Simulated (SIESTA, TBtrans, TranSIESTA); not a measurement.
# Green-function transport: 1,2-ethanedithiolate between two Na chains (relaxed at zero bias, lead layers held), part 2 of 4

Aim: the current through 1,2-ethanedithiolate between two Na chains (relaxed at zero bias, lead layers held) as the bias grows, with the potential solved under bias. The current runs along the third cell vector; the first and last atoms are layers of the leads.

SIESTA 5.4.2, TranSIESTA 5.4.2 and TBtrans 5.4.2; PBE, numerical atomic orbitals (DZP), PseudoDojo norm-conserving files converted to PSML; Green functions with half-infinite leads (the session's first sound run).

So far. Step 2 (Relaxation with the leads held): The path lists 27 of the run's 28 geometries; the energy of the last one is missing from the table. From the first geometry to the last the energy changes by -0.413 eV. Step 3 (The electrode): SIESTA lists orbital radii in bohr. The longest on the lead's atoms, 8.81 bohr, is 4.66 Å, so two such orbitals overlap up to 9.32 Å; the nearest atoms of layers two apart are 13.20 Å apart.

**4. Self-consistent junction, 0 V**

This step: PBE, numerical atomic orbitals (DZP), PseudoDojo norm-conserving files converted to PSML; open system by non-equilibrium Green functions (TranSIESTA 5.4.2).

System of this step: 1,2-ethanedithiolate between two Na chains as built, then relaxed. The cell holds 18 atoms: 10 Na, 2 S, 4 H and 2 C. Its edges and angles: a = 9.406 Å, b = 9.000 Å, c = 38.239 Å, α = 90.0°, β = 90.0°, γ = 90.0°. Regions: left electrode layer, 3 atoms (3 Na); scattering region, 12 atoms (4 Na, 2 S, 4 H and 2 C); right electrode layer, 3 atoms (3 Na). Vacuum lies along a and b. The structure's axis is c.

Now the junction itself. A periodic cycle gives a start, then the density is found from Green functions with open boundaries, summed on a complex contour that starts below the deepest valence shell.

DEV.fdf reads:

```
SystemLabel DEV
NumberOfAtoms 18
NumberOfSpecies 4
%block ChemicalSpeciesLabel
  1 11 Na
  2 16 S
  3 1 H
  4 6 C
%endblock ChemicalSpeciesLabel
LatticeConstant 1.0 Ang
%block LatticeVectors
  9.406386 0.000000 0.000000
  0.000000 9.000000 0.000000
  0.000000 0.000000 38.239336
%endblock LatticeVectors
AtomicCoordinatesFormat Ang
%block AtomicCoordinatesAndAtomicSpecies
  4.703193 4.500000 1.650000 1
  4.703193 4.500000 4.950000 1
  4.703193 4.500000 8.250000 1
  4.703777 4.496984 11.572322 1
  4.556748 4.406288 15.349647 1
  5.649952 5.486951 17.331360 2
  5.615146 3.350600 18.601114 3
  3.233962 4.245903 18.676882 3
  5.406955 4.428981 18.810187 4
  3.999431 4.571038 19.429143 4
  6.172424 4.754113 19.562443 3
  3.791241 5.649415 19.638215 3
  3.756432 3.513060 20.907968 2
  4.849641 4.593711 22.889691 1
  4.702609 4.503016 26.667013 1
  4.703193 4.500000 29.989336 1
  4.703193 4.500000 33.289336 1
  4.703193 4.500000 36.589336 1
%endblock AtomicCoordinatesAndAtomicSpecies
XC.Functional GGA
XC.Authors PBE
PAO.BasisSize DZP
PAO.EnergyShift 0.01 Ry
PAO.SplitNorm 0.15
Mesh.Cutoff 300 Ry
ElectronicTemperature 300 K
Spin non-polarized
MaxSCFIterations 200
SCF.MustConverge true
SCF.DM.Tolerance 0.002
SCF.H.Tolerance 0.03 eV
TS.SCF.DM.Tolerance 0.0001
TS.SCF.H.Tolerance 2.205e-04 Ry
SCF.Mixer.Method Pulay
SCF.Mixer.Weight 0.1
SCF.Mixer.History 10
WriteMullikenPop 1
%block kgrid.MonkhorstPack
  1 0 0 0.0
  0 1 0 0.0
  0 0 4 0.0
%endblock kgrid.MonkhorstPack
%block TS.Elecs
  Left
  Right
%endblock TS.Elecs
%block TS.Elec.Left
  HS ELEC.TSHS
  DM-init bulk
  chemical-potential Left
  semi-inf-direction -A3
  electrode-position 1
  bulk true
  Eta 0.0001 eV
  Out-of-core true
  tbt.Out-of-core false
%endblock TS.Elec.Left
%block TS.Elec.Right
  HS ELEC.TSHS
  DM-init bulk
  chemical-potential Right
  semi-inf-direction +A3
  electrode-position end -1
  bulk true
  Eta 0.0001 eV
  Out-of-core true
  tbt.Out-of-core false
%endblock TS.Elec.Right
%block TS.ChemPots
  Left
  Right
%endblock TS.ChemPots
%block TS.ChemPot.Left
  mu V/2
  contour.eq
    begin
      C-Left
      T-Left
    end
%endblock TS.ChemPot.Left
%block TS.Contour.C-Left
  part circle
  from -80.0 eV + V/2 to -10 kT + V/2
  points 40
  method g-legendre
%endblock TS.Contour.C-Left
%block TS.Contour.T-Left
  part tail
  from prev to inf
  points 10
  method g-fermi
%endblock TS.Contour.T-Left
%block TS.ChemPot.Right
  mu -V/2
  contour.eq
    begin
      C-Right
      T-Right
    end
%endblock TS.ChemPot.Right
%block TS.Contour.C-Right
  part circle
  from -80.0 eV - V/2 to -10 kT - V/2
  points 40
  method g-legendre
%endblock TS.Contour.C-Right
%block TS.Contour.T-Right
  part tail
  from prev to inf
  points 10
  method g-fermi
%endblock TS.Contour.T-Right
TS.Elecs.Neglect.Principal true
TS.Contours.Eq.Pole 2.5 eV
%block TS.Contours.nEq
  neq
%endblock TS.Contours.nEq
%block TS.Contour.nEq.neq
  part line
  from -|V|/2 - 5 kT to |V|/2 + 5 kT
  delta 0.02 eV
  method mid-rule
%endblock TS.Contour.nEq.neq
SaveElectrostaticPotential true
DM.UseSaveDM true
SolutionMethod transiesta
TS.Voltage 0 eV
TS.SCF.dQ.Converge false
TS.Contours.nEq.Eta 0.005 eV
```

The run is started by

```
> OMP_NUM_THREADS=1 mpirun -n 4 siesta DEV.fdf > main.scf0.out
```

What it wrote:

```text
[set-up: chosen lines alone; mixer, timer, moment and ruler lines and repeats of a warning are left out throughout]
                           *  WELCOME TO SIESTA  *
reinit: Reading from file DEV.fdf
reinit: System Label: DEV
Semicore shell(s) with  8 electrons included in the valence for Na
# WARNING: This information might be incomplete!
siesta: System type = slab
initatomlists: Number of atoms, orbitals, and projectors:     18   162   152
redata: Spin configuration                          = none
redata: Mesh Cutoff                                 =   300.0000 Ry
redata: Max. number of SCF Iter                     =      200
Total number of electrons:   114.000000
siesta: k-grid: Number of k-points = 3
ts: Voltage                                         =    0.0000 Volts
ts: Electronic temperature                          =  300.000000 K
ts: Solution method                                 =    BTD
ts:           >> Electrodes <<
ts: >> Left
ts:   Semi-infinite direction for electrode         = negative wrt. E3
ts:   Chemical shift                                =    0.000000 eV
ts:   Electronic temperature                        =  300.000000 K
ts:   Bulk H, S in electrode region                 =    T
ts: >> Right
ts:   Semi-infinite direction for electrode         = positive wrt. E3
ts:   Chemical shift                                =    0.000000 eV
ts:   Electronic temperature                        =  300.000000 K
ts:   Bulk H, S in electrode region                 =    T
ts:            >> Residual contour <<
ts:    Number of poles                              =   16
ts:          >> Equilibrium contour <<
 Left principal cell is perfect!
 Right principal cell is perfect!
Attempting to read DM, EDM from TSDE file... Failed...
Attempting to read DM from file... Failed...
transiesta: Initialization run using siesta
InitMesh: MESH = 100 x 96 x 400 = 3840000
InitMesh: Mesh cutoff (required, used) =   300.000   302.414 Ry
[...]
iscf     Eharris(eV)        E_KS(eV)     FreeEng(eV)     dDmax    Ef(eV) dHmax(eV)
   scf:    1   -13414.360362   -13410.742405   -13410.744305  1.890566 -2.699968 15.447676
   scf:    2   -13413.196894   -13412.476354   -13412.477776  0.149015 -2.537397  7.786067
   scf:    3   -13414.516845   -13413.800881   -13413.802303  0.099342 -2.706732  7.608620
   scf:    4   -13308.243757   -13382.689759   -13382.723975  0.892644 -2.106153 34.912929
   scf:    5   -13426.139891   -13411.534331   -13411.603996  0.539594 -2.537575 11.437216
   scf:    6   -13415.605821   -13413.855768   -13413.915342  0.152844 -2.545391  7.148106
   scf:    7   -13403.600137   -13409.512457   -13409.581144  0.263918 -2.548885 14.429884
   scf:    8   -13414.490202   -13415.182221   -13415.198084  0.449708 -2.682129  1.021660
   scf:    9   -13415.197224   -13415.190710   -13415.208737  0.007273 -2.690150  0.953648
   scf:   10   -13414.951851   -13415.095074   -13415.102812  0.022972 -2.707073  2.091230
   scf:   11   -13415.179524   -13415.140901   -13415.153981  0.011499 -2.693465  1.710553
   scf:   12   -13415.181956   -13415.162523   -13415.178401  0.006606 -2.685806  1.429175
   scf:   13   -13415.219538   -13415.198233   -13415.220683  0.017463 -2.669877  0.679254
   scf:   14   -13415.206386   -13415.202889   -13415.227197  0.005511 -2.666438  0.468748
   scf:   15   -13415.205074   -13415.205470   -13415.232642  0.009053 -2.660899  0.133303
   scf:   16   -13415.204497   -13415.205112   -13415.233071  0.002610 -2.658820  0.030898
   scf:   17   -13415.205046   -13415.205079   -13415.233079  0.000166 -2.658753  0.026357
SCF Convergence by DM+H criterion
max |DM_out - DM_in|         :     0.0001664515
max |H_out - H_in|      (eV) :     0.0263574704
SCF cycle converged after 17 iterations
[...]
*  WELCOME TO TRANSIESTA  *
[...]
transiesta: Initializing bulk DM in electrodes.
[...]
transiesta: Charge distribution, target =    114.00000
Total charge                  [Q]  :    114.05151
Device                        [D]  :     59.64427
Left                          [E1] :    26.67017
Left                 / device [C1] :     0.36853
Right                         [E2] :    26.67017
Right                / device [C2] :     0.36853
Other                         [O]  :      0.32983
Excess charge                [dQ]  :  5.15082E-02
ts-q:         D        E1        C1        E2        C2         dQ
ts-q:    59.443    26.670     0.368    26.670     0.368 -0.150E+00
[...]
iscf     Eharris(eV)        E_KS(eV)     FreeEng(eV)     dDmax    Ef(eV) dHmax(eV)
ts-scf:    1   -15548.856780   -15549.940619   -15549.940619  0.082888 -2.658753  1.958801
ts-q:    60.133    26.670     0.380    26.670     0.380  0.564E+00
ts-scf:    2   -15552.088465   -15552.054148   -15552.054148  0.146654 -2.658753  4.055166
ts-q:    59.786    26.670     0.370    26.670     0.370  0.196E+00
ts-scf:    3   -15550.178681   -15551.003108   -15551.003108  0.099433 -2.658753  2.145856
[... further lines left out ...]
ts-q:    59.668    26.670     0.379    26.670     0.379  0.957E-01
ts-scf:   10   -15550.683805   -15550.816453   -15550.816453  0.023313 -2.658753  0.693655
ts-q:    59.611    26.670     0.379    26.670     0.379  0.387E-01
ts-scf:   11   -15550.497614   -15550.653134   -15550.653134  0.021330 -2.658753  0.036923
ts-q:    59.657    26.670     0.379    26.670     0.379  0.848E-01
ts-scf:   12   -15550.897365   -15550.790006   -15550.790006  0.016818 -2.658753  0.556676
ts-q:    59.599    26.670     0.379    26.670     0.379  0.267E-01
ts-scf:   13   -15550.453252   -15550.618997   -15550.618997  0.021887 -2.658753  0.115117
ts-q:    59.619    26.670     0.379    26.670     0.379  0.468E-01
ts-scf:   14   -15550.732119   -15550.679914   -15550.679914  0.007729 -2.658753  0.120823
ts-q:    59.611    26.670     0.379    26.670     0.379  0.391E-01
ts-scf:   15   -15550.636369   -15550.656955   -15550.656955  0.003000 -2.658753  0.029830
ts-q:    59.605    26.670     0.379    26.670     0.379  0.330E-01
ts-scf:   16   -15550.622422   -15550.638804   -15550.638804  0.002343 -2.658753  0.040746
ts-q:    59.609    26.670     0.379    26.670     0.379  0.372E-01
ts-scf:   17   -15550.662902   -15550.651572   -15550.651572  0.001609 -2.658753  0.008250
ts-q:    59.607    26.670     0.379    26.670     0.379  0.354E-01
ts-scf:   18   -15550.641089   -15550.646041   -15550.646041  0.000702 -2.658753  0.013216
ts-q:    59.609    26.670     0.379    26.670     0.379  0.370E-01
ts-scf:   19   -15550.655580   -15550.651087   -15550.651087  0.000638 -2.658753  0.006082
ts-q:    59.608    26.670     0.379    26.670     0.379  0.365E-01
ts-scf:   20   -15550.648008   -15550.649460   -15550.649460  0.000206 -2.658753  0.000232
ts-q:    59.608    26.670     0.379    26.670     0.379  0.364E-01
ts-scf:   21   -15550.648823   -15550.649122   -15550.649122  0.000046 -2.658753  0.001608
SCF Convergence by DM+H criterion
max |DM_out - DM_in|         :     0.0000458531
max |H_out - H_in|      (eV) :     0.0016082081
     Q(TS) - Q(dev)          :     0.0363807086
SCF cycle converged after 21 iterations
[...]
siesta: E_KS(eV) =           -13415.3929
[...]
Max    0.187210    constrained
[...]
Max    0.187210    constrained
[...]
transiesta: Charge distribution, target =    114.00000
Total charge                  [Q]  :    114.03638
Device                        [D]  :     59.60826
Left                          [E1] :    26.67017
Left                 / device [C1] :     0.37897
Right                         [E2] :    26.67017
Right                / device [C2] :     0.37897
Other                         [O]  :      0.32983
Excess charge                [dQ]  :  3.63807E-02
[...]
siesta: Final energy (eV):
siesta:  Band Struct. =   -3002.156606
siesta:       Kinetic =    8093.011184
siesta:       Hartree =   10318.786330
siesta:         Edftu =       0.000000
siesta:       Eso     =       0.000000
siesta:    Ext. field =       0.000000
siesta:         Exch. =   -2068.737748
siesta:         Corr. =    -125.604627
siesta:     Bulk bias =       0.000000
siesta:   Exch.-corr. =   -2194.342375
siesta:  Ion-electron =  -28968.902827
siesta:       Ion-ion =    -663.945260
siesta:       Ekinion =       0.000000
siesta: D3 dispersion =       0.000000
siesta:         Total =  -13415.392948
ts:         E-dN  =       0.000000
ts:     Band Stru =   -1320.784623
ts:       Kinetic =    3532.962519
ts:      Ion-elec =  -26544.110336
ts:         Total =  -15550.649122
siesta:         Fermi =      -2.658753
siesta: Atomic forces (eV/Ang):
siesta:      1    0.000019    0.000013   -0.057743
siesta:      2    0.000281    0.000139    0.019670
siesta:      3   -0.001372    0.000304   -0.135959
siesta:      4   -0.002356    0.003527    0.187210
siesta:      5   -0.011343    0.004477    0.065528
siesta:      6    0.008196    0.014014   -0.026906
siesta:      7    0.002940    0.013501    0.001949
siesta:      8   -0.006107    0.008846   -0.006209
siesta:      9   -0.042949   -0.002513   -0.005995
siesta:     10    0.042902    0.002310    0.005911
siesta:     11    0.006185   -0.008799    0.006300
siesta:     12   -0.002975   -0.013383   -0.001910
siesta:     13   -0.008178   -0.013957    0.026881
siesta:     14    0.011333   -0.004486   -0.065547
siesta:     15    0.002357   -0.003527   -0.187206
siesta:     16    0.001372   -0.000304    0.135962
siesta:     17   -0.000281   -0.000139   -0.019671
siesta:     18   -0.000019   -0.000013    0.057742
siesta: ----------------------------------------
siesta:    Tot    0.000003    0.000009    0.000007
[...]
WARNING: BASIS_ENTHALPY and BASIS_HARRIS_ENTHALPY files are deprecated. They will be removed in future releases.
[...]
Mulliken Atomic Populations:
Atom #   charge [q] valence [e]  Species
     1    -0.000000    9.000000  Na
     2     0.000880    8.999120  Na
     3    -0.025454    9.025454  Na
     4     0.025760    8.974240  Na
     5     0.258624    8.741376  Na
     6    -0.338051    6.338051  S
     7    -0.187910    1.187910  H
     8    -0.180304    1.180304  H
     9     0.428266    3.571734  C
    10     0.428266    3.571734  C
    11    -0.180305    1.180305  H
    12    -0.187911    1.187911  H
    13    -0.338052    6.338052  S
    14     0.258623    8.741377  Na
    15     0.025760    8.974240  Na
    16    -0.025453    9.025453  Na
    17     0.000880    8.999120  Na
    18     0.000000    9.000000  Na
--------------------
 Total    -0.036381
[...]
dhscf: Vacuum level (max, mean) =    1.781862    0.391922 eV
[...]
Job completed
Job completed
```

Wall time 47 s (4 MPI ranks of Arm Neoverse V1, shared host); peak memory 1.3 GiB.

This step gave:

* orbitals: 162
* excess charge of the open region: 0.0364 e

The open region is not held to a fixed charge; it ends 0.036 electron over neutrality, which can shift levels.

(Continued in part 3 of 4.)

[Logs are printed without paths, hosts, clocks, repeated set-up lines and the standing remarks that a program may print on its own settings, such as how far it seeks lower states.]

[Hosts, paths, dates, database ids (printed as entryN), source tags and the programs' standing remarks are cut or masked in the printed files.]

[The hand estimate by Mott's formula is printed only where it lies within 25 % of the full integral.]
